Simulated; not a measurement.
# 1T-PbBrI under germanene, AC: dipole of the cell against applied field, fitted and tested on a withheld row

System: 1T-PbBrI under germanene, AC, 1 I, 1 Pb, 1 Br and 2 Ge in the cell. Cell as run: a = 4.060, b = 4.060, c = 25.724 Å, angles 90.0, 90.0, 120.0°, 5 atoms. From the study “Stack of 1T-PbBrI under germanene, shifted by two thirds of the diagonal in a perpendicular field”.

Method: plane-wave DFT, LDA, built-in PAW; response to a field along the normal, atoms held. The program's warnings: vacuum below Fermi and xc potential rough in thin density. Semilocal functionals give gaps that are too small, and excitons are not included. The field series itself is without spin-orbit coupling.

Results; the value marked ? is withheld:

| applied field (V/Å) | dipole of the cell (e·Å) |
| --- | --- |
| -0.2 | -0.1899 |
| -0.1 | ? |
| 0 | -0.0357 |
| 0.1 | 0.0415 |
| 0.2 | 0.1188 |
| 0.35 | 0.2350 |

Q: Fit the rows given and predict the dipole of the cell at applied field = -0.1 V/Å.

**Law.** In a weak field the induced dipole is proportional to the field, so the points should lie on a straight line whose intercept is the permanent dipole. In symbols, p = c0 + c1 F, with dipole of the cell in e·Å.

**Fit.** Least squares on 5 rows: the means are 0.09 for F and 0.03394 for the value; the sums about the means are Sxx = 0.172 and Sxy = 0.132867. So c1 = Sxy/Sxx = 0.772483 and c0 = 0.03394 − c1 × 0.09 = -0.035583.

| applied field (V/Å) | computed | fit | computed − fit |
| --- | --- | --- | --- |
| -0.2 | -0.1899 | -0.19008 | 0.00018 |
| 0 | -0.0357 | -0.03558 | -0.00012 |
| 0.1 | 0.0415 | 0.04167 | -0.00017 |
| 0.2 | 0.1188 | 0.11891 | -0.00011 |
| 0.35 | 0.2350 | 0.23479 | 0.00021 |

The slope, 0.772 e Å²/V, is the response of the cell; times 14.40 eV Å it is a polarisability volume α of 11.1 Å³. Over the cell's area of 14.27 Å², 4πα/A = 9.79 Å, which in a slab model is d (1 − 1/ε).

**Prediction.** At applied field = -0.1 V/Å the law predicts -0.11283 e·Å. The computed value is -0.1128 e·Å, within one unit of its last digit of the prediction. The row lies between fitted rows, so this is an interpolation. The miss is of the size of the rounding of the printed values.

Wall times in the study that this comes from, which may hold more runs than are used here (LDA, Ge2PbIBr, 5 atoms, k-mesh 12×12×1, cutoff 420 eV), all on 4 threads of Arm Neoverse N1, shared host:

| run | runs | wall time |
| --- | --- | --- |
| SCF, bands and DOS | 2 | 43 to 47 s each |
| SCF and bands | 4 | 33 to 35 s each |

[Hosts, paths, dates, database ids (printed as entryN), source tags and the programs' standing remarks are cut or masked in the printed files.]

[Maps of the electrostatic potential energy from the program leave out the sawtooth potential of an applied field or a dipole correction, so their vacuum need not be flat; planar profiles and work functions include it.]
